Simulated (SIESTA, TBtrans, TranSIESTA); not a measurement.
# Green-function transport: 7 atomic layers of ZnS(001), S-terminated, between Pt(100) leads (relaxed at zero bias, lead layers held), part 3 of 4

A study of how the conductance of 7 atomic layers of ZnS(001), S-terminated, between Pt(100) leads (relaxed at zero bias, lead layers held) changes with the level of theory. The current runs along the third cell vector; the first and last atoms are layers of the leads.

SIESTA 5.4.2, TranSIESTA 5.4.2 and TBtrans 5.4.2; PBE, numerical atomic orbitals (DZP), PseudoDojo norm-conserving files converted to PSML; other levels are named step by step (the session's first sound run).

So far, conductance (G₀): step 5 (transmission at zero bias) 0.0383. Also open channels of the lead: step 5 4.12.

## (6) Self-consistent junction, 0 V, case periodic cell

This step: PBE, numerical atomic orbitals (DZP), PseudoDojo norm-conserving files converted to PSML; periodic run of the junction (SIESTA 5.4.2).

Changed here: periodic cell. A periodic run needs no contour and no self-energies in its cycle; at zero bias it agrees with the open one where the leads screen well.

Input file DEV.fdf:

```
SystemLabel DEV
NumberOfAtoms 33
NumberOfSpecies 3
%block ChemicalSpeciesLabel
  1 78 Pt
  2 16 S
  3 30 Zn
%endblock ChemicalSpeciesLabel
LatticeConstant 1.0 Ang
%block LatticeVectors
  3.970000 0.000000 0.000000
  0.000000 3.970000 0.000000
  0.000000 0.000000 34.779599
%endblock LatticeVectors
AtomicCoordinatesFormat Ang
%block AtomicCoordinatesAndAtomicSpecies
  0.000000 0.000000 0.992500 1
  1.985000 1.985000 0.992500 1
  1.985000 0.000000 2.977500 1
  0.000000 1.985000 2.977500 1
  0.000000 0.000000 4.962500 1
  1.985000 1.985000 4.962500 1
  1.985000 0.000000 6.947500 1
  0.000000 1.985000 6.947500 1
  0.000000 0.000000 8.958970 1
  1.985000 1.985000 8.876863 1
  1.985000 -0.000000 10.823187 1
  0.000000 1.985000 11.080063 1
  0.000000 0.000000 12.488343 2
  1.985000 0.000000 13.787799 3
  1.985000 1.985000 15.089979 2
  0.000000 1.985000 16.397252 3
  0.000000 0.000000 17.704935 2
  1.985000 -0.000000 19.012084 3
  1.985000 1.985000 20.312174 2
  1.985000 -0.000000 21.983158 1
  -0.000000 1.985000 21.719529 1
  -0.000000 -0.000000 23.934077 1
  1.985000 1.985000 23.849297 1
  1.985000 -0.000000 25.850881 1
  0.000000 1.985000 25.874756 1
  0.000000 0.000000 27.832099 1
  1.985000 1.985000 27.832099 1
  1.985000 0.000000 29.817099 1
  0.000000 1.985000 29.817099 1
  0.000000 0.000000 31.802099 1
  1.985000 1.985000 31.802099 1
  1.985000 0.000000 33.787099 1
  0.000000 1.985000 33.787099 1
%endblock AtomicCoordinatesAndAtomicSpecies
XC.Functional GGA
XC.Authors PBE
PAO.BasisSize DZP
PAO.EnergyShift 0.01 Ry
PAO.SplitNorm 0.15
Mesh.Cutoff 300 Ry
ElectronicTemperature 300 K
Spin non-polarized
MaxSCFIterations 200
SCF.MustConverge true
SCF.DM.Tolerance 0.0001
SCF.H.Tolerance 0.001 eV
SCF.Mixer.Method Pulay
SCF.Mixer.Weight 0.05
SCF.Mixer.History 10
WriteMullikenPop 1
%block kgrid.MonkhorstPack
  8 0 0 0.0
  0 8 0 0.0
  0 0 2 0.0
%endblock kgrid.MonkhorstPack
%block TS.Elecs
  Left
  Right
%endblock TS.Elecs
%block TS.Elec.Left
  HS ELEC.TSHS
  DM-init bulk
  chemical-potential Left
  semi-inf-direction -A3
  electrode-position 1
  bulk true
  Eta 0.0001 eV
  Out-of-core true
  tbt.Out-of-core false
%endblock TS.Elec.Left
%block TS.Elec.Right
  HS ELEC.TSHS
  DM-init bulk
  chemical-potential Right
  semi-inf-direction +A3
  electrode-position end -1
  bulk true
  Eta 0.0001 eV
  Out-of-core true
  tbt.Out-of-core false
%endblock TS.Elec.Right
%block TS.ChemPots
  Left
  Right
%endblock TS.ChemPots
%block TS.ChemPot.Left
  mu V/2
  contour.eq
    begin
      C-Left
      T-Left
    end
%endblock TS.ChemPot.Left
%block TS.Contour.C-Left
  part circle
  from -150.0 eV + V/2 to -10 kT + V/2
  points 40
  method g-legendre
%endblock TS.Contour.C-Left
%block TS.Contour.T-Left
  part tail
  from prev to inf
  points 10
  method g-fermi
%endblock TS.Contour.T-Left
%block TS.ChemPot.Right
  mu -V/2
  contour.eq
    begin
      C-Right
      T-Right
    end
%endblock TS.ChemPot.Right
%block TS.Contour.C-Right
  part circle
  from -150.0 eV - V/2 to -10 kT - V/2
  points 40
  method g-legendre
%endblock TS.Contour.C-Right
%block TS.Contour.T-Right
  part tail
  from prev to inf
  points 10
  method g-fermi
%endblock TS.Contour.T-Right
TS.Elecs.Neglect.Principal true
TS.Contours.Eq.Pole 2.5 eV
%block TS.Contours.nEq
  neq
%endblock TS.Contours.nEq
%block TS.Contour.nEq.neq
  part line
  from -|V|/2 - 5 kT to |V|/2 + 5 kT
  delta 0.02 eV
  method mid-rule
%endblock TS.Contour.nEq.neq
Diag.ParallelOverK true
SaveElectrostaticPotential true
DM.UseSaveDM true
SolutionMethod diagon
TS.HS.Save true
```

Launch:

```sh
> OMP_NUM_THREADS=1 mpirun -n 4 siesta DEV.fdf > periodic.scf0.out
```

The log of the run:

```text
[...]
initatomlists: Number of atoms, orbitals, and projectors:     33   603   958
siesta: k-grid: Number of k-points = 77
Attempting to read DM from file... Failed...
InitMesh: MESH = 48 x 48 x 384 = 884736
[...]
iscf     Eharris(eV)        E_KS(eV)     FreeEng(eV)     dDmax    Ef(eV) dHmax(eV)
[...]
scf:   35  -110625.239645  -110625.239644  -110625.360916  0.000023 -2.008601  0.001765
   scf:   36  -110625.239646  -110625.239645  -110625.360916  0.000011 -2.008593  0.001082
   scf:   37  -110625.239649  -110625.239647  -110625.360916  0.000029 -2.008582  0.001144
   scf:   38  -110625.239650  -110625.239649  -110625.360917  0.000037 -2.008596  0.000611
[...]
SCF Convergence by DM+H criterion
max |DM_out - DM_in|         :     0.0000373073
max |H_out - H_in|      (eV) :     0.0006112465
SCF cycle converged after 38 iterations
siesta:         Total = -110625.239649
siesta:         Fermi =      -2.008596
Job completed
```

Wall time 13 min (4 MPI ranks of Arm Neoverse V1, shared host); peak memory 1.4 GiB.

Counted from each run's Fermi level, the end layer's on-site energies lie 0.0079 eV from those of the bulk electrode, a small step on average.

## (7) Transmission at zero bias, case periodic cell

This step: PBE, numerical atomic orbitals (DZP), PseudoDojo norm-conserving files converted to PSML; Hamiltonian of the periodic cell between leads' self-energies (TBtrans 5.4.2).

Input file TBT.fdf:

```
TS.Voltage 0 eV
TBT.HS DEV.TSHS
%block TBT.k
  14 0 0 0.0
  0 14 0 0.0
  0 0 1 0.0
%endblock TBT.k
%block TBT.Contour.line
  from -0.62 eV to 0.62 eV
  delta 0.04 eV
  method mid-rule
%endblock TBT.Contour.line
TBT.T.Bulk true
TBT.DOS.Gf true
TBT.T.Eig 0
TBT.Elecs.Eta 0.0001 eV
%include DEV.fdf
```

Launch:

```sh
> OMP_NUM_THREADS=1 mpirun -n 4 tbtrans TBT.fdf > periodic.tbt0.out
```

The log of the run:

```text
[set-up: chosen lines alone; mixer, timer, moment and ruler lines and repeats of a warning are left out throughout]
                           *  WELCOME TO TBtrans  *
reinit: Reading from file TBT.fdf
reinit: System Label: DEV
tbt: Number of transport k-points = 100
tbt: Electronic temperature (reference)             =  300.0000 K
tbt: No applied bias
tbt:           >> Electrodes <<
tbt: >> Left
tbt:   Chemical shift                               =    0.000000 eV
tbt:   Electronic temperature                       =  300.000000 K
[...]
tbt:   Electronic temperature                       =  300.000000 K
tbt:   Electrode self-energy imaginary Eta          =  0.1000E-03 eV
ts:              >> TBtrans contour <<
 Left principal cell is perfect!
 Right principal cell is perfect!
Region (17): [A]-device
  [ 9 -- 25 ]
  [ 1 -- 8 ]
  [ 9 -- 14 ]
  [ 26 -- 33 ]
  [ 19 -- 25 ]
Region (4): [TRI] device region
tbt: [memory] sum of electrode and sparse: 11.935 MB
tbt: Estimated file size of DEV.TBT.nc: 7.176 MB
[...]
Currents (ensure entire Fermi function window):
Left -> Right, V [V] / I [A]:  0.00000     V /  0.00000     A
Left -> Right, V [V] / P [W]:  0.00000     V /  0.00000     W
```

Wall time 5.9 min (4 MPI ranks); peak memory 0.21 GiB.

One spin. Table of transmission by energy, zero at the Fermi level:

energy (eV), transmission and a bar from the least value:
```
   -0.600     0.0146 
   -0.560     0.0149 
   -0.480     0.0160 #
   -0.440     0.0165 #
   -0.360     0.0170 ##
   -0.320     0.0240 ######
   -0.240     0.0327 ###########
   -0.200     0.0432 ##################
   -0.160     0.0396 ################
   -0.120     0.0580 ###########################
   -0.080     0.0525 ########################
   -0.040     0.0365 ##############
    0.000     0.0348 #############
    0.040     0.0349 #############
    0.080     0.0482 #####################
    0.120     0.0602 #############################
    0.160     0.0516 #######################
    0.200     0.0367 ##############
    0.240     0.0407 ################
    0.320     0.0621 ##############################
    0.360     0.0458 ####################
    0.440     0.0249 ######
    0.480     0.0551 ##########################
    0.560     0.0275 ########
    0.600     0.0267 ########
```

The conductance is 0.0383 G0, within 0.5 % of that of the case PBE, DZP. That is a thermal mean; T at the Fermi level itself gives 0.0348 G0, and T(E) is not smooth near it. Per area that is a resistance of 0.0531 Ω µm².

## (8) Self-consistent junction, 0 V, case basis SZP, periodic cell

This step: PBE, numerical atomic orbitals (SZP), PseudoDojo norm-conserving files converted to PSML; periodic run of the junction (SIESTA 5.4.2).

Changed here: basis SZP, periodic cell. A smaller basis is cheaper as a rule and a larger one more complete; the conductance shows what that is worth. The electrode was run again at this level first.

DEV.fdf: that of step 6 with these lines changed.

```diff
@@ -52,3 +52,3 @@
 XC.Authors PBE
-PAO.BasisSize DZP
+PAO.BasisSize SZP
 PAO.EnergyShift 0.01 Ry
```

Launch:

```sh
> OMP_NUM_THREADS=1 mpirun -n 4 siesta DEV.fdf > szp.scf0.out
```

The log of the run:

```text
[...]
initatomlists: Number of atoms, orbitals, and projectors:     33   413   958
siesta: k-grid: Number of k-points = 77
Attempting to read DM from file... Failed...
InitMesh: MESH = 48 x 48 x 384 = 884736
[...]
iscf     Eharris(eV)        E_KS(eV)     FreeEng(eV)     dDmax    Ef(eV) dHmax(eV)
[...]
scf:   33  -110618.176051  -110618.176055  -110618.298528  0.000039 -1.985167  0.003076
   scf:   34  -110618.176054  -110618.176055  -110618.298528  0.000019 -1.985169  0.003464
   scf:   35  -110618.176054  -110618.176054  -110618.298528  0.000018 -1.985183  0.001457
   scf:   36  -110618.176055  -110618.176055  -110618.298528  0.000020 -1.985174  0.000882
[...]
SCF Convergence by DM+H criterion
max |DM_out - DM_in|         :     0.0000200353
max |H_out - H_in|      (eV) :     0.0008816971
SCF cycle converged after 36 iterations
siesta:         Total = -110618.176055
siesta:         Fermi =      -1.985174
Job completed
```

It took 4.8 min on 4 MPI ranks; peak memory 1.1 GiB.

Counted from each run's Fermi level, the end layer's on-site energies lie 0.010 eV from those of the bulk electrode, a small step on average. The largest force on an atom between the electrode layers is 0.47 eV/Å.

## (9) T(E) at 0 V, case basis SZP, periodic cell

This step: PBE, numerical atomic orbitals (SZP), PseudoDojo norm-conserving files converted to PSML; Hamiltonian of the periodic cell between leads' self-energies (TBtrans 5.4.2).

TBT.fdf is that of step 7.

Launch:

```sh
> OMP_NUM_THREADS=1 mpirun -n 4 tbtrans TBT.fdf > szp.tbt0.out
```

The log of the run:

```text
[set-up: chosen lines alone; mixer, timer, moment and ruler lines and repeats of a warning are left out throughout]
                           *  WELCOME TO TBtrans  *
reinit: Reading from file TBT.fdf
reinit: System Label: DEV
tbt: Number of transport k-points = 100
tbt: Electronic temperature (reference)             =  300.0000 K
tbt: No applied bias
tbt:           >> Electrodes <<
tbt: >> Left
tbt:   Chemical shift                               =    0.000000 eV
tbt:   Electronic temperature                       =  300.000000 K
[...]
tbt:   Electronic temperature                       =  300.000000 K
tbt:   Electrode self-energy imaginary Eta          =  0.1000E-03 eV
ts:              >> TBtrans contour <<
 Left principal cell is perfect!
 Right principal cell is perfect!
Region (17): [A]-device
  [ 9 -- 25 ]
  [ 1 -- 8 ]
  [ 9 -- 14 ]
  [ 26 -- 33 ]
  [ 19 -- 25 ]
Region (4): [TRI] device region
tbt: [memory] sum of electrode and sparse: 6.965 MB
tbt: Estimated file size of DEV.TBT.nc: 4.928 MB
[...]
Currents (ensure entire Fermi function window):
Left -> Right, V [V] / I [A]:  0.00000     V /  0.00000     A
Left -> Right, V [V] / P [W]:  0.00000     V /  0.00000     W
```

Elapsed: 2 min, on 4 MPI ranks; peak memory 0.19 GiB.

One spin. Table of transmission by energy, zero at the Fermi level:

```
energy (eV)  transmission
     -0.600       0.00560
     -0.560       0.00564
     -0.480       0.00686
     -0.440       0.00638
     -0.360       0.00685
     -0.320        0.0123
     -0.240        0.0153
     -0.200        0.0198
     -0.160        0.0187
     -0.120        0.0342
     -0.080        0.0310
     -0.040        0.0154
      0.000        0.0153
      0.040        0.0144
      0.080        0.0174
      0.120        0.0210
      0.160        0.0170
      0.200        0.0127
      0.240        0.0203
      0.320        0.0153
      0.360        0.0158
      0.440        0.0270
      0.480        0.0122
      0.560       0.00758
      0.600       0.00655
```

The conductance is 0.0167 G0, 0.44 times that of the case PBE, DZP. Per area that is a resistance of 0.121 Ω µm².

## (10) Self-consistent junction, 0 V, case functional LDA, periodic cell

This step: LDA, numerical atomic orbitals (DZP), PseudoDojo norm-conserving files converted to PSML; periodic run of the junction (SIESTA 5.4.2).

Changed here: functional LDA, periodic cell. The functional moves the levels of the channel against the Fermi level. The electrode was run again at this level first.

DEV.fdf: that of step 8 with these lines changed.

```diff
@@ -50,5 +50,5 @@
 %endblock AtomicCoordinatesAndAtomicSpecies
-XC.Functional GGA
-XC.Authors PBE
-PAO.BasisSize SZP
+XC.Functional LDA
+XC.Authors PW92
+PAO.BasisSize DZP
 PAO.EnergyShift 0.01 Ry
```

Launch:

```sh
> OMP_NUM_THREADS=1 mpirun -n 4 siesta DEV.fdf > lda.scf0.out
```

The log of the run:

```text
[...]
initatomlists: Number of atoms, orbitals, and projectors:     33   603   958
siesta: k-grid: Number of k-points = 77
Attempting to read DM from file... Failed...
InitMesh: MESH = 48 x 48 x 384 = 884736
[...]
iscf     Eharris(eV)        E_KS(eV)     FreeEng(eV)     dDmax    Ef(eV) dHmax(eV)
[...]
scf:   35  -110683.375970  -110683.375972  -110683.498845  0.000026 -2.355037  0.002214
   scf:   36  -110683.375973  -110683.375973  -110683.498845  0.000025 -2.355086  0.001606
   scf:   37  -110683.375979  -110683.375976  -110683.498846  0.000037 -2.355075  0.001833
   scf:   38  -110683.375983  -110683.375979  -110683.498846  0.000049 -2.355048  0.000832
[...]
SCF Convergence by DM+H criterion
max |DM_out - DM_in|         :     0.0000487332
max |H_out - H_in|      (eV) :     0.0008317991
SCF cycle converged after 38 iterations
siesta:         Total = -110683.375979
siesta:         Fermi =      -2.355048
Job completed
```

Elapsed: 12 min, on 4 MPI ranks; peak memory 1.3 GiB.

Counted from each run's Fermi level, the end layer's on-site energies lie 0.0078 eV from those of the bulk electrode, a small step on average. The largest force on an atom between the electrode layers is 0.34 eV/Å.

## (11) T(E) at 0 V, case functional LDA, periodic cell

This step: LDA, numerical atomic orbitals (DZP), PseudoDojo norm-conserving files converted to PSML; Hamiltonian of the periodic cell between leads' self-energies (TBtrans 5.4.2).

TBT.fdf is that of step 9.

Launch:

```sh
> OMP_NUM_THREADS=1 mpirun -n 4 tbtrans TBT.fdf > lda.tbt0.out
```

The log of the run:

```text
[set-up: chosen lines alone; mixer, timer, moment and ruler lines and repeats of a warning are left out throughout]
                           *  WELCOME TO TBtrans  *
reinit: Reading from file TBT.fdf
reinit: System Label: DEV
tbt: Number of transport k-points = 100
tbt: Electronic temperature (reference)             =  300.0000 K
tbt: No applied bias
tbt:           >> Electrodes <<
tbt: >> Left
tbt:   Chemical shift                               =    0.000000 eV
tbt:   Electronic temperature                       =  300.000000 K
[...]
tbt:   Electronic temperature                       =  300.000000 K
tbt:   Electrode self-energy imaginary Eta          =  0.1000E-03 eV
ts:              >> TBtrans contour <<
 Left principal cell is perfect!
 Right principal cell is perfect!
Region (17): [A]-device
  [ 9 -- 25 ]
  [ 1 -- 8 ]
  [ 9 -- 14 ]
  [ 26 -- 33 ]
  [ 19 -- 25 ]
Region (4): [TRI] device region
tbt: [memory] sum of electrode and sparse: 12.084 MB
tbt: Estimated file size of DEV.TBT.nc: 7.176 MB
[...]
Currents (ensure entire Fermi function window):
Left -> Right, V [V] / I [A]:  0.00000     V /  0.00000     A
Left -> Right, V [V] / P [W]:  0.00000     V /  0.00000     W
```

Elapsed: 5.2 min, on 4 MPI ranks; peak memory 0.21 GiB.

One spin. Transmission against energy, zero at the Fermi level:

```
energy (eV)  transmission
     -0.600        0.0188
     -0.560        0.0189
     -0.520        0.0196
     -0.480        0.0202
     -0.440        0.0213
     -0.400        0.0208
     -0.360        0.0218
     -0.320        0.0289
     -0.280        0.0402
     -0.240        0.0406
     -0.200        0.0514
     -0.160        0.0509
     -0.120        0.0643
     -0.080        0.0628
     -0.040        0.0498
      0.000        0.0463
      0.040        0.0456
      0.080        0.0620
      0.120        0.0646
      0.160        0.0653
      0.200        0.0480
      0.240        0.0508
      0.280        0.0717
      0.320        0.0777
      0.360        0.0482
      0.400        0.0511
      0.440        0.0292
      0.480        0.0634
      0.520        0.0362
      0.560        0.0357
      0.600        0.0359
```

The conductance is 0.0499 G0, 30 % over that of the case PBE, DZP. Per area that is a resistance of 0.0407 Ω µm².

## (12) Self-consistent junction, 0 V (run 2)

This step: PBE, numerical atomic orbitals (DZP), PseudoDojo norm-conserving files converted to PSML; periodic run of the junction (SIESTA 5.4.2).

 The transverse mesh named in this case acts in the transmission step alone.

DEV.fdf: that of step 10 with these lines changed.

```diff
@@ -50,4 +50,4 @@
 %endblock AtomicCoordinatesAndAtomicSpecies
-XC.Functional LDA
-XC.Authors PW92
+XC.Functional GGA
+XC.Authors PBE
 PAO.BasisSize DZP
```

Launch:

```sh
> OMP_NUM_THREADS=1 mpirun -n 4 siesta DEV.fdf > dense.scf0.out
```

The log of the run:

```text
[...]
initatomlists: Number of atoms, orbitals, and projectors:     33   603   958
siesta: k-grid: Number of k-points = 77
Attempting to read DM from file... Failed...
InitMesh: MESH = 48 x 48 x 384 = 884736
[...]
iscf     Eharris(eV)        E_KS(eV)     FreeEng(eV)     dDmax    Ef(eV) dHmax(eV)
[...]
scf:   35  -110625.239645  -110625.239644  -110625.360916  0.000023 -2.008601  0.001765
   scf:   36  -110625.239646  -110625.239645  -110625.360916  0.000011 -2.008593  0.001082
   scf:   37  -110625.239649  -110625.239647  -110625.360916  0.000029 -2.008582  0.001144
   scf:   38  -110625.239650  -110625.239649  -110625.360917  0.000037 -2.008596  0.000611
[...]
SCF Convergence by DM+H criterion
max |DM_out - DM_in|         :     0.0000373073
max |H_out - H_in|      (eV) :     0.0006112465
SCF cycle converged after 38 iterations
siesta:         Total = -110625.239649
siesta:         Fermi =      -2.008596
Job completed
```

The job ended after 12 min (4 MPI ranks; peak memory 1.3 GiB).

Counted from each run's Fermi level, the end layer's on-site energies lie 0.0079 eV from those of the bulk electrode, a small step on average.

(Continued in part 4 of 4.)

[Logs are printed without paths, hosts, clocks, repeated set-up lines and the standing remarks that a program may print on its own settings, such as how far it seeks lower states.]

[Hosts, paths, dates, database ids (printed as entryN), source tags and the programs' standing remarks are cut or masked in the printed files.]

[The hand estimate by Mott's formula is printed only where it lies within 25 % of the full integral.]
